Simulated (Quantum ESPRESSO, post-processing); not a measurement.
# Cr(100), 5 layers: cutoff convergence, part 5 of 5

Aim: how far one choice must go before the vacuum level and the energy of Cr(100), 5 layers stand still, and what it costs.

Quantum ESPRESSO 7.5; plane-wave DFT, PBE, SSSP efficiency pseudopotentials.

So far. Step 7 (Ground state: ecutwfc 25 Ry, ecutrho 200 Ry): Counted from each run's own zero (the Fermi level), the vacuum level differs from the first run's by +55 meV.

## (8) Ground state: ecutwfc 20 Ry, ecutrho 160 Ry

c6.in

```
&control
  prefix = 'c6'
  outdir = './out'
  pseudo_dir = './pseudo'
  calculation = 'scf'
  tprnfor = .true.
/
&system
  ibrav = 0
  nat = 5
  ntyp = 2
  ecutwfc = 20
  ecutrho = 160
  occupations = 'smearing'
  smearing = 'mv'
  degauss = 0.02
  assume_isolated = 'esm'
  esm_bc = 'bc1'
  nspin = 2
  starting_magnetization(1) = 0.33
  starting_magnetization(2) = -0.33
/
&electrons
  conv_thr = 1e-07
  mixing_beta = 0.4
  electron_maxstep = 120
  mixing_mode = 'local-TF'
/
ATOMIC_SPECIES
  Cr  51.9961  cr_pbe_v1.5.uspp.F.UPF
  Cr2 51.9961  cr_pbe_v1.5.uspp.F.UPF
CELL_PARAMETERS angstrom
  2.88000000000000 0.00000000000000 0.00000000000000
  0.00000000000000 2.88000000000000 0.00000000000000
  0.00000000000000 0.00000000000000 21.76000000000000
ATOMIC_POSITIONS crystal
  Cr  0.000000000000 0.000000000000 -0.132352941176
  Cr2 0.500000000000 0.500000000000 -0.066176470588
  Cr  0.000000000000 0.000000000000 0.000000000000
  Cr2 0.500000000000 0.500000000000 0.066176470588
  Cr  0.000000000000 0.000000000000 0.132352941176
K_POINTS automatic
  8 8 1 0 0 0
```

The run is started by

```sh
> OMP_NUM_THREADS=1 mpirun -n 4 pw.x -nk 4 -in c6.in > c6.out
```

The log of the run:

```text
[banner, memory and clock lines left out]
Program PWSCF v.7.5 starts
[...]
Message from routine setup:
[...]
number of electrons       =        70.00
     number of Kohn-Sham states=           42
     kinetic-energy cutoff     =      20.0000  Ry
     charge density cutoff     =     160.0000  Ry
[...]
number of k points=    15  Marzari-Vanderbilt smearing, width (Ry)=  0.0200
[...]
Dense  grid:    41649 G-vectors     FFT dimensions: (  24,  24, 180)
[...]
negative rho (up, down):  1.012E-02 9.008E-03
     Starting wfcs are   50 randomized atomic wfcs
[...]
negative rho (up, down):  3.463E-02 2.672E-02
[...]
estimated scf accuracy    <      13.70806169 Ry
     total magnetization       =     2.17 Bohr mag/cell
     absolute magnetization    =     9.54 Bohr mag/cell
[...]
negative rho (up, down):  9.434E-02 8.613E-02
[...]
estimated scf accuracy    <       5.57025299 Ry
     total magnetization       =     3.26 Bohr mag/cell
     absolute magnetization    =    10.91 Bohr mag/cell
[...]
negative rho (up, down):  5.374E-02 5.345E-02
[...]
estimated scf accuracy    <       1.09563032 Ry
     total magnetization       =     4.23 Bohr mag/cell
     absolute magnetization    =    13.75 Bohr mag/cell
[...]
negative rho (up, down):  4.261E-02 4.792E-02
[...]
estimated scf accuracy    <       0.09405224 Ry
     total magnetization       =     4.49 Bohr mag/cell
     absolute magnetization    =    13.32 Bohr mag/cell
[...]
negative rho (up, down):  3.788E-02 4.974E-02
[...]
estimated scf accuracy    <       0.04171660 Ry
     total magnetization       =     4.50 Bohr mag/cell
     absolute magnetization    =    12.98 Bohr mag/cell
[...]
negative rho (up, down):  2.977E-02 4.879E-02
[...]
estimated scf accuracy    <       0.06175520 Ry
     total magnetization       =     4.57 Bohr mag/cell
     absolute magnetization    =    12.90 Bohr mag/cell
[...]
negative rho (up, down):  2.709E-02 4.214E-02
[...]
estimated scf accuracy    <       0.02294203 Ry
     total magnetization       =     4.55 Bohr mag/cell
     absolute magnetization    =    12.54 Bohr mag/cell
[...]
negative rho (up, down):  2.668E-02 4.186E-02
[...]
estimated scf accuracy    <       0.03136080 Ry
     total magnetization       =     4.44 Bohr mag/cell
     absolute magnetization    =    12.24 Bohr mag/cell
[...]
negative rho (up, down):  2.453E-02 3.524E-02
[...]
estimated scf accuracy    <       0.02360990 Ry
     total magnetization       =     4.46 Bohr mag/cell
     absolute magnetization    =    12.25 Bohr mag/cell
[...]
negative rho (up, down):  2.377E-02 3.195E-02
[...]
estimated scf accuracy    <       0.01156236 Ry
     total magnetization       =     4.49 Bohr mag/cell
     absolute magnetization    =    12.10 Bohr mag/cell
[...]
negative rho (up, down):  2.379E-02 3.279E-02
[...]
estimated scf accuracy    <       0.06028754 Ry
     total magnetization       =     4.55 Bohr mag/cell
     absolute magnetization    =    12.07 Bohr mag/cell
[...]
negative rho (up, down):  2.362E-02 3.506E-02
[...]
estimated scf accuracy    <       0.04044542 Ry
     total magnetization       =     4.54 Bohr mag/cell
     absolute magnetization    =    12.04 Bohr mag/cell
[...]
negative rho (up, down):  1.970E-02 2.598E-02
[...]
estimated scf accuracy    <       0.00734733 Ry
     total magnetization       =     4.47 Bohr mag/cell
     absolute magnetization    =    11.97 Bohr mag/cell
[...]
negative rho (up, down):  1.968E-02 2.657E-02
[...]
estimated scf accuracy    <       0.01805741 Ry
     total magnetization       =     4.42 Bohr mag/cell
     absolute magnetization    =    11.68 Bohr mag/cell
[...]
negative rho (up, down):  1.656E-02 2.343E-02
[...]
estimated scf accuracy    <       0.00364885 Ry
     total magnetization       =     4.44 Bohr mag/cell
     absolute magnetization    =    11.64 Bohr mag/cell
[...]
negative rho (up, down):  1.487E-02 2.163E-02
[...]
estimated scf accuracy    <       0.00246284 Ry
     total magnetization       =     4.42 Bohr mag/cell
     absolute magnetization    =    11.45 Bohr mag/cell
[...]
negative rho (up, down):  1.324E-02 2.019E-02
[...]
estimated scf accuracy    <       0.00262353 Ry
     total magnetization       =     4.40 Bohr mag/cell
     absolute magnetization    =    11.45 Bohr mag/cell
[...]
negative rho (up, down):  1.118E-02 1.802E-02
[...]
estimated scf accuracy    <       0.00162637 Ry
     total magnetization       =     4.40 Bohr mag/cell
     absolute magnetization    =    11.41 Bohr mag/cell
[...]
negative rho (up, down):  1.020E-02 1.699E-02
[...]
estimated scf accuracy    <       0.00224826 Ry
     total magnetization       =     4.41 Bohr mag/cell
     absolute magnetization    =    11.43 Bohr mag/cell
[...]
negative rho (up, down):  9.386E-03 1.611E-02
[...]
estimated scf accuracy    <       0.00072826 Ry
     total magnetization       =     4.43 Bohr mag/cell
     absolute magnetization    =    11.47 Bohr mag/cell
[...]
negative rho (up, down):  9.071E-03 1.573E-02
[...]
estimated scf accuracy    <       0.00026121 Ry
     total magnetization       =     4.43 Bohr mag/cell
     absolute magnetization    =    11.50 Bohr mag/cell
[...]
negative rho (up, down):  8.900E-03 1.553E-02
[...]
estimated scf accuracy    <       0.00005460 Ry
     total magnetization       =     4.43 Bohr mag/cell
     absolute magnetization    =    11.56 Bohr mag/cell
[...]
negative rho (up, down):  8.763E-03 1.538E-02
[...]
estimated scf accuracy    <       0.00003763 Ry
     total magnetization       =     4.43 Bohr mag/cell
     absolute magnetization    =    11.59 Bohr mag/cell
[...]
negative rho (up, down):  8.773E-03 1.540E-02
[...]
estimated scf accuracy    <       0.00001120 Ry
     total magnetization       =     4.44 Bohr mag/cell
     absolute magnetization    =    11.61 Bohr mag/cell
[...]
negative rho (up, down):  8.767E-03 1.539E-02
[...]
estimated scf accuracy    <       0.00000396 Ry
     total magnetization       =     4.44 Bohr mag/cell
     absolute magnetization    =    11.63 Bohr mag/cell
[...]
negative rho (up, down):  8.767E-03 1.539E-02
[...]
estimated scf accuracy    <       0.00000023 Ry
     total magnetization       =     4.44 Bohr mag/cell
     absolute magnetization    =    11.63 Bohr mag/cell
[...]
negative rho (up, down):  8.759E-03 1.538E-02
[...]
estimated scf accuracy    <       0.00000085 Ry
     total magnetization       =     4.44 Bohr mag/cell
     absolute magnetization    =    11.64 Bohr mag/cell
[...]
negative rho (up, down):  8.757E-03 1.538E-02
[...]
estimated scf accuracy    <       0.00000013 Ry
     total magnetization       =     4.44 Bohr mag/cell
     absolute magnetization    =    11.64 Bohr mag/cell
[...]
negative rho (up, down):  8.763E-03 1.538E-02
[...]
the Fermi energy is    -4.0740 ev
!    total energy              =    -873.48010952 Ry
     estimated scf accuracy    <       0.00000009 Ry
     smearing contrib. (-TS)   =       0.00200465 Ry
     internal energy E=F+TS    =    -873.48211416 Ry
[...]
one-electron contribution =    9050.67735377 Ry
     hartree contribution      =   -4546.51190229 Ry
     xc contribution           =    -111.40636494 Ry
     ewald contribution        =   -5266.24120069 Ry
     total magnetization       =     4.44 Bohr mag/cell
     absolute magnetization    =    11.64 Bohr mag/cell
     convergence has been achieved in  29 iterations
     negative rho (up, down):  8.763E-03 1.538E-02
[...]
Total force =     0.116241     Total SCF correction =     0.001580
[...]
```

The job ended after 42 s (4 MPI ranks of Arm Neoverse V1, shared host; peak memory 0.45 GiB).

Read from the output:

```
free energy                                                    : -11884.3023 eV
Fermi energy                                                   : -4.074 eV
magnetization                                                  : 4.44 μB
absolute magnetization                                         : 11.64 μB
site moments                                                   : 2.766, -1.673, 1.508, -1.673, 2.766 μB
slope of the potential below                                   : -0.004425 eV/Å
vacuum line at the lower end of the cell, over the Fermi level : 4.073 eV
slope of the potential above                                   : 0.004425 eV/Å
vacuum line at the upper end of the cell, over the Fermi level : 4.073 eV
```

The program's own clock; routines nest. Time by routine:

| routine | wall time (s) | calls |
| --- | --- | --- |
| PWSCF | 41.83 | 1 |
| electrons | 40.49 | 1 |
| c_bands | 29.82 | 29 |
| cegterg | 25.01 | 232 |
| h_psi | 12.44 | 1586 |
| fftw | 8.1 | 64146 |
| vloc_psi | 8.07 | 1586 |
| sum_band | 5.4 | 29 |
| calbec | 2.91 | 1850 |
| cdiaghg | 2.69 | 1578 |
| v_of_rho | 2.4 | 30 |
| add_vuspsi | 2.17 | 1586 |
| s_psi | 2.14 | 1586 |
| h_psi:calbec | 2.12 | 1586 |

Counted from each run's own zero (the Fermi level), the vacuum level differs from the first run's by +387 meV.

## (9) The series side by side

All levels:

| level | vacuum level over the Fermi level (eV) | its change from the first (meV) | energy from the first (meV an atom) | SCF iterations | wall time (s) | peak memory (GiB) | CPU time (s) |
| --- | --- | --- | --- | --- | --- | --- | --- |
| ecutwfc 68 Ry, ecutrho 544 Ry | 3.686 | 0 | 0 | 27 | 371 | 1.87 | 1483 |
| ecutwfc 56 Ry, ecutrho 448 Ry | 3.688 | 2.4 | 2.033 | 41 | 310.1 | 1.44 | 1240 |
| ecutwfc 45 Ry, ecutrho 360 Ry | 3.674 | -12.1 | 4.332 | 24 | 171 | 1.08 | 683.3 |
| ecutwfc 38 Ry, ecutrho 304 Ry | 3.69 | 4.1 | 5.188 | 20 | 123.5 | 0.88 | 493.7 |
| ecutwfc 31 Ry, ecutrho 248 Ry | 3.683 | -2.914 | 110.5 | 28 | 93.74 | 0.67 | 374.6 |
| ecutwfc 25 Ry, ecutrho 200 Ry | 3.741 | 54.73 | 1572 | 37 | 98.76 | 0.55 | 394.7 |
| ecutwfc 20 Ry, ecutrho 160 Ry | 4.073 | 386.9 | 10228 | 29 | 42.37 | 0.45 | 169.2 |

## (10) Summary of results

| Property | Result |
| --- | --- |
| vacuum level over the Fermi level, ecutwfc 68 Ry, ecutrho 544 Ry | 3.686 eV |
| cheapest step of the main series that, with all steps before it, keeps the vacuum level within 20 meV of the first | ecutwfc 31 Ry, ecutrho 248 Ry: -3 meV, 6.2 min of CPU time against 25 min |
| setting with the largest shift of the level | ecutwfc 20 Ry, ecutrho 160 Ry: +387 meV |

In words: The cheapest step of the main series that, with all steps before it, keeps the vacuum level within 20 meV of the first is ecutwfc 31 Ry, ecutrho 248 Ry: -3 meV, 6.2 min of CPU time against 25 min. Over the series the energy moves by up to 10228 meV an atom and the vacuum level by up to 387 meV. The times come from a shared host and are rough. Peak memory is sampled during the run and can miss the peak. The geometry is as built, not relaxed.

[Logs are printed without paths, hosts, clocks, repeated set-up lines and the standing remarks that a program may print on its own settings, such as how far it seeks lower states.]

[Hosts, paths, dates, database ids (printed as entryN), source tags and the programs' standing remarks are cut or masked in the printed files.]

[Maps of the electrostatic potential energy from the unnamed code leave out the sawtooth potential of an applied field or a dipole correction, so their vacuum need not be flat; planar profiles and work functions include it.]
